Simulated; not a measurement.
# SnCl2 (model cell, started as CdI2 type): following an unstable mode, part 2 of 3

Aim: this structure of SnCl2 (model cell, started as CdI2 type) is to be tested for unstable modes, and one is followed downhill.

DFT PBEsol, scalar-relativistic, plane waves, PAW.

So far, highest frequency on the path or at a solved wavevector (cm⁻¹): step 2 (the dispersion) 218. Also lowest frequency on the path (cm⁻¹): step 2 -89.9.

The structure was built from a prototype and need not be the compound's stable phase.

### 5. Energy along the mode, all amplitudes (two of the runs are shown above)

An imaginary frequency means negative curvature, so the energy should fall and then rise again as anharmonic terms take over.

Numbers from this step:

```
depth at the lowest point sampled  : 1.989 meV/atom
largest atomic shift at that point : 0.32 Å
```

Table of energy from the parent by largest shift of an atom, one sign:

```csv
"largest shift of an atom, one sign (Å)",energy from the parent (meV/atom)
0.000,0
0.040,-0.058
0.080,-0.228
0.140,-0.652
0.220,-1.37
0.320,-1.99
0.450,-0.787
0.600,6.69
```

Displacement at unit largest shift by atom:

| atom | x (Å) | y (Å) | z (Å) | size |
| --- | --- | --- | --- | --- |
| Sn1 | 0.00 | 0.00 | 0.00 | 0.00 |
| Sn2 | 0.00 | -0.09 | 0.50 | 0.51 |
| Sn3 | 0.00 | 0.09 | -0.50 | 0.51 |
| Cl4 | 0.00 | -0.50 | -0.25 | 0.56 |
| Cl5 | 0.00 | -0.49 | 0.40 | 0.63 |
| Cl6 | 0.00 | 0.99 | -0.15 | 1.00 |
| Cl7 | 0.00 | 0.49 | -0.40 | 0.63 |
| Cl8 | 0.00 | 0.50 | 0.25 | 0.56 |
| Cl9 | 0.00 | -0.99 | 0.15 | 1.00 |

The lowest of the steps tried is at 0.32 Å, 1.99 meV/atom below the parent; the bottom of the well need not coincide with a step.

### 6. Relaxing from the distorted cell

Starting from the lowest point found, all atoms and the cell are let go, so that strain and other modes of the same symmetry can join in.

File input.yaml:

```yaml
crystal:
  lattice:
    - [-4.2044724114, 0.0, 0.0]
    - [0.0, 0.0, -6.1865968417]
    - [-2.1022362057, -10.9235397534, 0.0]
  atoms:
    - { symbol: Sn, position: [0.3333333368, 6.84e-08, 0.3333333264] }
    - { symbol: Sn, position: [-0.0013215053, -0.026048895, 0.0026430106] }
    - { symbol: Sn, position: [0.6679881685, 0.0260488266, 0.664023663] }
    - { symbol: Cl, position: [0.770453691, 0.7727812809, 0.459092618] }
    - { symbol: Cl, position: [0.4372839758, 0.7388976495, 0.1254320484] }
    - { symbol: Cl, position: [0.1255954009, 0.7673811394, 0.7488091983] }
    - { symbol: Cl, position: [0.2293826336, 0.2611023647, 0.5412347328] }
    - { symbol: Cl, position: [0.8962130325, 0.2272187939, 0.2075739349] }
    - { symbol: Cl, position: [0.5410712603, 0.2326200008, 0.9178574794] }
kpoints:
  mp_grid: { grid: [6, 4, 6] }
hamiltonian:
  xc: pbesol
scf:
  occupations: { method: fixed }
output:
  forces: true
  stress: true
  eigenvalues: true
  write_density: true
  write_potential: true
  elf: true
  volumetric_format: npy
relax:
  adjacent_minimum: "off"
  f_tol: 0.002
  max_steps: 120
  cell: { stress_tol: 0.03 }
```

Run with:

```bash
$ dft run input.yaml --threads 4 --pin off --max-ram 7168MiB --backend cpu --events-out ev --progress --plain --runs-dir out
```

Numbers of over 12 decimals in the logs are rounded to 6 here.

Output:

```text
[...]
Crystal: 9 atoms, lattice volume = 284.136 Å³
Basis set: ecut = 420 eV, 5567 PW (Γ), exchange–correlation on 60×90×150 points (8 copies of the dense FFT grid, shifted against one another)
Bands: 51, of which v1, the nominal top of the filled ones, is band 42 counted from 1 (41 counted from 0)
Symmetry: 4 space group operations
[...]
k-points: 47 of 144
[...]
SCF iter   1: F=—  HF=-24222.637299 eV  |F-HF|=—  |Δ(HF+E_count)|=         —  Δρ=3.79e-3  dr2=6.50e-2  ethr=1.77e-3  ⟨swp⟩=5.0  Hψ=8153  notcnv=0  defer=302
[...]
SCF iter   7: F=-24222.617403 eV  HF=-24222.617403 eV  |F-HF|=3.44e-8  |Δ(HF+E_count)|=   2.62e-7  Δρ=3.21e-6  dr2=6.63e-8  ethr=1.19e-10  ⟨swp⟩=14.7  Hψ=21233  notcnv=0
SCF 1 converged in 7 iterations: F = -24222.617403 eV  dr2 = 6.63e-8
[...]
relax step   1: F+E_penalty+E_count = -24222.61740293 eV  Δ(F+E_penalty+E_count) = +0.000e0 eV  max|allowed force component| = 9.103e-2 eV/Å  Δτ_max = 0.0000 Å  P = -0.164 GPa  Ω = 284.136 Å³  (7 SCF iters, dr2 threshold 1.00e-7 eV, accepted)
Crystal: 9 atoms, lattice volume = 286.450 Å³
Basis set: ecut = 420 eV, 5607 PW (Γ), exchange–correlation on 60×90×150 points (8 copies of the dense FFT grid, shifted against one another)
[...]
iter 1 solved again at ethr=6.11e-5 eV; its pass at ethr=3.10e-3 eV (dr2=5.13e-2 eV) is discarded
[...]
SCF iter   6: F=-24222.632875 eV  HF=-24222.632875 eV  |F-HF|=4.32e-7  |Δ(HF+E_count)|=   2.44e-6  Δρ=9.83e-6  dr2=3.10e-7  ethr=6.17e-10  ⟨swp⟩=18.1  Hψ=22206  notcnv=0
SCF 2 converged in 6 iterations: F = -24222.632875 eV  dr2 = 3.10e-7
relax step   2: F+E_penalty+E_count = -24222.63287495 eV  Δ(F+E_penalty+E_count) = -1.547e-2 eV  max|allowed force component| = 5.086e-2 eV/Å  Δτ_max = 0.0955 Å  P = +0.147 GPa  Ω = 286.450 Å³  energy of the carried Pulay correction = -2.085e-4 eV  (6 SCF iters, dr2 threshold 5.18e-7 eV, accepted)
Crystal: 9 atoms, lattice volume = 287.751 Å³
Basis set: ecut = 420 eV, 5615 PW (Γ), exchange–correlation on 60×90×150 points (8 copies of the dense FFT grid, shifted against one another)
[...]
SCF iter   7: F=-24222.646996 eV  HF=-24222.646996 eV  |F-HF|=1.30e-7  |Δ(HF+E_count)|=   1.27e-6  Δρ=5.19e-6  dr2=1.38e-7  ethr=1.92e-10  ⟨swp⟩=17.2  Hψ=21811  notcnv=0
SCF 3 converged in 7 iterations: F = -24222.646996 eV  dr2 = 1.38e-7
relax step   3: F+E_penalty+E_count = -24222.64699578 eV  Δ(F+E_penalty+E_count) = -1.412e-2 eV  max|allowed force component| = 6.345e-2 eV/Å  Δτ_max = 0.1017 Å  P = +0.113 GPa  Ω = 287.751 Å³  energy of the carried Pulay correction = -3.250e-4 eV  (7 SCF iters, dr2 threshold 1.62e-7 eV, accepted)
[... from here on, the SCF cycles and remarks between the steps are left out ...]
relax step   4: F+E_penalty+E_count = -24222.65737677 eV  Δ(F+E_penalty+E_count) = -1.038e-2 eV  max|allowed force component| = 1.138e-1 eV/Å  Δτ_max = 0.1937 Å  P = -0.233 GPa  Ω = 289.773 Å³  energy of the carried Pulay correction = -5.051e-4 eV  (8 SCF iters, dr2 threshold 2.52e-7 eV, accepted)
relax step   5: F+E_penalty+E_count = -24222.66875293 eV  Δ(F+E_penalty+E_count) = -1.138e-2 eV  max|allowed force component| = 2.526e-2 eV/Å  Δτ_max = 0.0830 Å  P = +0.007 GPa  Ω = 288.260 Å³  energy of the carried Pulay correction = -3.705e-4 eV  (6 SCF iters, dr2 threshold 8.09e-7 eV, accepted)
relax step   6: F+E_penalty+E_count = -24222.67295524 eV  Δ(F+E_penalty+E_count) = -4.202e-3 eV  max|allowed force component| = 5.776e-2 eV/Å  Δτ_max = 0.1175 Å  P = +0.063 GPa  Ω = 288.304 Å³  energy of the carried Pulay correction = -3.744e-4 eV  (8 SCF iters, dr2 threshold 3.99e-8 eV, accepted)
relax step   7: F+E_penalty+E_count = -24222.67749175 eV  Δ(F+E_penalty+E_count) = -4.537e-3 eV  max|allowed force component| = 8.662e-2 eV/Å  Δτ_max = 0.0943 Å  P = +0.102 GPa  Ω = 287.277 Å³  energy of the carried Pulay correction = -2.826e-4 eV  (6 SCF iters, dr2 threshold 2.46e-7 eV, accepted)
relax step   8: F+E_penalty+E_count = -24222.68927805 eV  Δ(F+E_penalty+E_count) = -1.179e-2 eV  max|allowed force component| = 1.455e-1 eV/Å  Δτ_max = 0.1532 Å  P = +0.205 GPa  Ω = 283.006 Å³  energy of the carried Pulay correction = +1.025e-4 eV  (7 SCF iters, dr2 threshold 4.88e-7 eV, accepted)
relax step   9: F+E_penalty+E_count = -24222.67203755 eV  Δ(F+E_penalty+E_count) = +1.724e-2 eV  max|allowed force component| = 1.830e-1 eV/Å  Δτ_max = 0.1660 Å  P = +0.184 GPa  Ω = 274.850 Å³  energy of the carried Pulay correction = +8.543e-4 eV  (7 SCF iters, dr2 threshold 9.00e-7 eV, rejected (line search))
relax step  10: F+E_penalty+E_count = -24222.70325608 eV  Δ(F+E_penalty+E_count) = -1.398e-2 eV  max|allowed force component| = 6.810e-2 eV/Å  Δτ_max = 0.0916 Å  P = -0.020 GPa  Ω = 280.085 Å³  energy of the carried Pulay correction = +3.692e-4 eV  (11 SCF iters, accepted)
relax step  11: F+E_penalty+E_count = -24222.70961005 eV  Δ(F+E_penalty+E_count) = -6.354e-3 eV  max|allowed force component| = 2.076e-2 eV/Å  Δτ_max = 0.0338 Å  P = -0.020 GPa  Ω = 276.478 Å³  energy of the carried Pulay correction = +7.025e-4 eV  (6 SCF iters, dr2 threshold 2.90e-7 eV, accepted)
relax step  12: F+E_penalty+E_count = -24222.71299433 eV  Δ(F+E_penalty+E_count) = -3.384e-3 eV  max|allowed force component| = 5.245e-2 eV/Å  Δτ_max = 0.0742 Å  P = +0.019 GPa  Ω = 268.972 Å³  energy of the carried Pulay correction = +1.410e-3 eV  (7 SCF iters, dr2 threshold 2.69e-8 eV, accepted)
relax step  13: F+E_penalty+E_count = -24222.71497699 eV  Δ(F+E_penalty+E_count) = -1.983e-3 eV  max|allowed force component| = 3.014e-2 eV/Å  Δτ_max = 0.0347 Å  P = -0.012 GPa  Ω = 268.245 Å³  energy of the carried Pulay correction = +1.479e-3 eV  (6 SCF iters, dr2 threshold 1.72e-7 eV, accepted)
relax step  14: F+E_penalty+E_count = -24222.71669849 eV  Δ(F+E_penalty+E_count) = -1.721e-3 eV  max|allowed force component| = 2.282e-2 eV/Å  Δτ_max = 0.0374 Å  P = +0.022 GPa  Ω = 266.058 Å³  energy of the carried Pulay correction = +1.690e-3 eV  (7 SCF iters, dr2 threshold 5.68e-8 eV, accepted)
relax step  15: F+E_penalty+E_count = -24222.71751204 eV  Δ(F+E_penalty+E_count) = -8.135e-4 eV  max|allowed force component| = 1.032e-2 eV/Å  Δτ_max = 0.0182 Å  P = +0.042 GPa  Ω = 263.959 Å³  energy of the carried Pulay correction = +1.893e-3 eV  (6 SCF iters, dr2 threshold 3.25e-8 eV, accepted)
[...]
relax step  29: F+E_penalty+E_count = -24222.71518490 eV  Δ(F+E_penalty+E_count) = +8.883e-3 eV  max|allowed force component| = 1.088e-1 eV/Å  Δτ_max = 0.1223 Å  P = -0.104 GPa  Ω = 245.070 Å³  energy of the carried Pulay correction = +3.797e-3 eV  (7 SCF iters, dr2 threshold 1.66e-7 eV, rejected (line search))
relax step  30: F+E_penalty+E_count = -24222.71959721 eV  Δ(F+E_penalty+E_count) = +4.470e-3 eV  max|allowed force component| = 1.196e-1 eV/Å  Δτ_max = 0.0523 Å  P = -0.313 GPa  Ω = 251.825 Å³  energy of the carried Pulay correction = +3.101e-3 eV  (11 SCF iters, rejected (line search))
relax step  31: F+E_penalty+E_count = -24222.72657937 eV  Δ(F+E_penalty+E_count) = -2.512e-3 eV  max|allowed force component| = 8.479e-2 eV/Å  Δτ_max = 0.0285 Å  P = -0.016 GPa  Ω = 247.931 Å³  energy of the carried Pulay correction = +3.500e-3 eV  (10 SCF iters, accepted)
relax step  32: F+E_penalty+E_count = -24222.72941650 eV  Δ(F+E_penalty+E_count) = -2.837e-3 eV  max|allowed force component| = 2.810e-2 eV/Å  Δτ_max = 0.0412 Å  P = +0.013 GPa  Ω = 246.756 Å³  energy of the carried Pulay correction = +3.621e-3 eV  (6 SCF iters, dr2 threshold 4.49e-7 eV, accepted)
relax step  33: F+E_penalty+E_count = -24222.72996579 eV  Δ(F+E_penalty+E_count) = -5.493e-4 eV  max|allowed force component| = 7.488e-3 eV/Å  Δτ_max = 0.0531 Å  P = +0.049 GPa  Ω = 245.830 Å³  energy of the carried Pulay correction = +3.718e-3 eV  (7 SCF iters, dr2 threshold 4.93e-8 eV, accepted)
relax step  34: F+E_penalty+E_count = -24222.73037387 eV  Δ(F+E_penalty+E_count) = -4.081e-4 eV  max|allowed force component| = 1.067e-2 eV/Å  Δτ_max = 0.0156 Å  P = -0.013 GPa  Ω = 246.859 Å³  energy of the carried Pulay correction = +3.611e-3 eV  (6 SCF iters, dr2 threshold 3.96e-8 eV, accepted)
relax step  35: F+E_penalty+E_count = -24222.73052842 eV  Δ(F+E_penalty+E_count) = -1.546e-4 eV  max|allowed force component| = 8.259e-3 eV/Å  Δτ_max = 0.0137 Å  P = +0.008 GPa  Ω = 246.668 Å³  energy of the carried Pulay correction = +3.631e-3 eV  (6 SCF iters, dr2 threshold 7.11e-9 eV, accepted)
relax step  36: F+E_penalty+E_count = -24222.73058094 eV  Δ(F+E_penalty+E_count) = -5.252e-5 eV  max|allowed force component| = 2.984e-3 eV/Å  Δτ_max = 0.0081 Å  P = +0.004 GPa  Ω = 246.707 Å³  energy of the carried Pulay correction = +3.626e-3 eV  (6 SCF iters, dr2 threshold 4.26e-9 eV, accepted)
relax step  37: F+E_penalty+E_count = -24222.73058518 eV  Δ(F+E_penalty+E_count) = -4.247e-6 eV  max|allowed force component| = 2.053e-3 eV/Å  Δτ_max = 0.0028 Å  P = -0.011 GPa  Ω = 246.748 Å³  energy of the carried Pulay correction = +3.622e-3 eV  (6 SCF iters, dr2 threshold 5.57e-10 eV, accepted)
relax step  38: F+E_penalty+E_count = -24222.73059717 eV  Δ(F+E_penalty+E_count) = -1.198e-5 eV  max|allowed force component| = 8.569e-4 eV/Å  Δτ_max = 0.0013 Å  P = -0.002 GPa  Ω = 246.710 Å³  energy of the carried Pulay correction = +3.626e-3 eV  (6 SCF iters, dr2 threshold 2.63e-10 eV, accepted)
relax step  39: F+E_penalty+E_count = -24222.73422114 eV  Δ(F+E_penalty+E_count) = -3.624e-3 eV  max|allowed force component| = 6.276e-4 eV/Å  Δτ_max = 0.0000 Å  P = +0.015 GPa  Ω = 246.710 Å³  stress off target by 5.59e-2 GPa  SCF on the basis re-selected at this cell (its energy is not comparable with the rows above)  (5 SCF iters)
relax step  40: F+E_penalty+E_count = -24222.73442580 eV  Δ(F+E_penalty+E_count) = -2.047e-4 eV  max|allowed force component| = 5.258e-3 eV/Å  Δτ_max = 0.0088 Å  P = +0.005 GPa  Ω = 246.723 Å³  energy of the carried Pulay correction = -5.672e-6 eV  (6 SCF iters, dr2 threshold 7.82e-9 eV, accepted)
relax step  41: F+E_penalty+E_count = -24222.73443552 eV  Δ(F+E_penalty+E_count) = -9.726e-6 eV  max|allowed force component| = 1.144e-2 eV/Å  Δτ_max = 0.0048 Å  P = +0.007 GPa  Ω = 246.679 Å³  energy of the carried Pulay correction = -3.442e-6 eV  (6 SCF iters, dr2 threshold 1.73e-9 eV, accepted)
relax step  42: F+E_penalty+E_count = -24222.73445675 eV  Δ(F+E_penalty+E_count) = -2.123e-5 eV  max|allowed force component| = 1.397e-3 eV/Å  Δτ_max = 0.0019 Å  P = +0.001 GPa  Ω = 246.707 Å³  energy of the carried Pulay correction = -6.237e-6 eV  (5 SCF iters, dr2 threshold 8.18e-9 eV, accepted)
[...]
SCF iter   1: F=—  HF=-24222.734456 eV  |F-HF|=—  |Δ(HF+E_count)|=         —  Δρ=7.08e-6  dr2=1.97e-8  ethr=2.68e-7  ⟨swp⟩=3.0  Hψ=13924  notcnv=0  defer=329
eigensolver tolerance schedule: the retry pair's looser diagonalisation over-reported the residual by 11450.69 of it (diagonalisation noise at 101.16 of the residual, at the tolerance the schedule requests for it); recorded, not acted on — ethr = c·dr2/N_el stays at c = 1.0e-1
[...]
SCF iter   2: F=—  HF=-24222.734461 eV  |F-HF|=—  |Δ(HF+E_count)|=   5.46e-6  Δρ=3.66e-6  dr2=4.98e-9  ethr=2.34e-11  ⟨swp⟩=4.0  Hψ=6097  notcnv=0  defer=269
[...]
SCF iter   5: F=-24222.734462 eV  HF=-24222.734462 eV  |F-HF|=7.28e-12  |Δ(HF+E_count)|=  9.46e-11  Δρ=5.57e-8  dr2=1.85e-11  ethr=1.00e-12  ⟨swp⟩=13.4  Hψ=15182  notcnv=0
SCF 43 converged in 5 iterations: F = -24222.734462 eV  dr2 = 1.85e-11
relax step  43: F+E_penalty+E_count = -24222.73446182 eV  Δ(F+E_penalty+E_count) = -5.064e-6 eV  max|allowed force component| = 1.360e-3 eV/Å  Δτ_max = 0.0000 Å  P = +0.001 GPa  Ω = 246.707 Å³  stress off target by 3.88e-3 GPa  SCF on the basis re-selected at this cell (its energy is not comparable with the rows above)  (5 SCF iters)
[...]
SCF converged after 5 iterations
Free energy (F): -24222.734462 eV
[...]
Internal energy: -24222.734462 eV  (E = F + TS)
E sigma→0 (E₀):  -24222.734462 eV
Fermi energy:    4.089004 eV
[...]
--- Forces (eV/Å), atoms counted from 1 ---
  atom   1  Sn     0.00000000     0.00000000     0.00000000
  atom   2  Sn     0.00000000     0.00136050    -0.00023705
  atom   3  Sn     0.00000000    -0.00136050     0.00023705
  atom   4  Cl     0.00000000     0.00032933     0.00036479
  atom   5  Cl     0.00000000    -0.00013531     0.00042152
  atom   6  Cl     0.00000000    -0.00021007    -0.00047768
  atom   7  Cl     0.00000000     0.00013531    -0.00042152
  atom   8  Cl     0.00000000    -0.00032933    -0.00036479
  atom   9  Cl     0.00000000     0.00021007     0.00047768
  max |Σ_I F_I| component: 5.42e-20 eV/Å
--- Stress (GPa, compression-positive) ---
        0.003882       0.000000       0.000000
        0.000000      -0.003401       0.000714
        0.000000       0.000714       0.001396
  P = ⅓ Tr σ = 0.0006 GPa (0.006 kbar)
--- Band table (eV; the first three rows and the last of 47) ---
  k-point 0: bands = [... 38 lower, 2.9458, 3.0091, 3.7046, 3.7448, 6.8538, 7.0202, 7.1660, 7.4897, ... 5 higher]
  k-point 1: bands = [... 38 lower, 2.9032, 3.0207, 3.6757, 3.7345, 6.8999, 6.9797, 7.2433, 7.4548, ... 5 higher]
  k-point 2: bands = [... 38 lower, 2.8045, 3.0783, 3.6331, 3.6748, 6.9153, 7.0808, 7.2773, 7.4453, ... 5 higher]
  k-point 46: bands = [... 38 lower, 3.1413, 3.2933, 3.5925, 3.8508, 7.1770, 7.3786, 8.2297, 8.8456, ... 5 higher]
--- Relaxed structure (41 steps of the walk, 33 accepted, 2 SCFs on fresh bases) ---
  F+E_penalty+E_count = -24222.73446182 eV   max|allowed force component| = 1.360e-3 eV/Å   (the final SCF, on the basis selected at the relaxed cell)
  cell:  # Å, volume = 246.7072 Å³
    - [-4.383028, 0.0, 0.0]
    - [0.0, -1.023781, -5.063351]
    - [-2.191514, -11.482040, -1.807667]
  atoms:
    - { symbol: Sn, position: [0.333333, 1.3877787807814457e-17, 0.333333] }
    - { symbol: Sn, position: [-0.00843546, -0.166108, 0.016871] }
    - { symbol: Sn, position: [0.675102, 0.166108, 0.649796] }
    - { symbol: Cl, position: [0.746407, 0.850265, 0.507186] }
    - { symbol: Cl, position: [0.406345, 0.618598, 0.187310] }
    - { symbol: Cl, position: [0.122238, 0.826475, 0.755523] }
    - { symbol: Cl, position: [0.260322, 0.381402, 0.479356] }
    - { symbol: Cl, position: [0.920260, 0.149735, 0.159480] }
    - { symbol: Cl, position: [0.544428, 0.173525, 0.911143] }
```

Wall time 11 min (4 threads of Arm Neoverse V1, shared host); peak memory 0.98 GiB; 42 min of CPU time.

[end of part 2 of 3]

[Logs are printed without paths, hosts, clocks, repeated set-up lines and the standing remarks that a program may print on its own settings, such as how far it seeks lower states.]

[Hosts, paths, dates, database ids (printed as entryN), source tags and the programs' standing remarks are cut or masked in the printed files.]
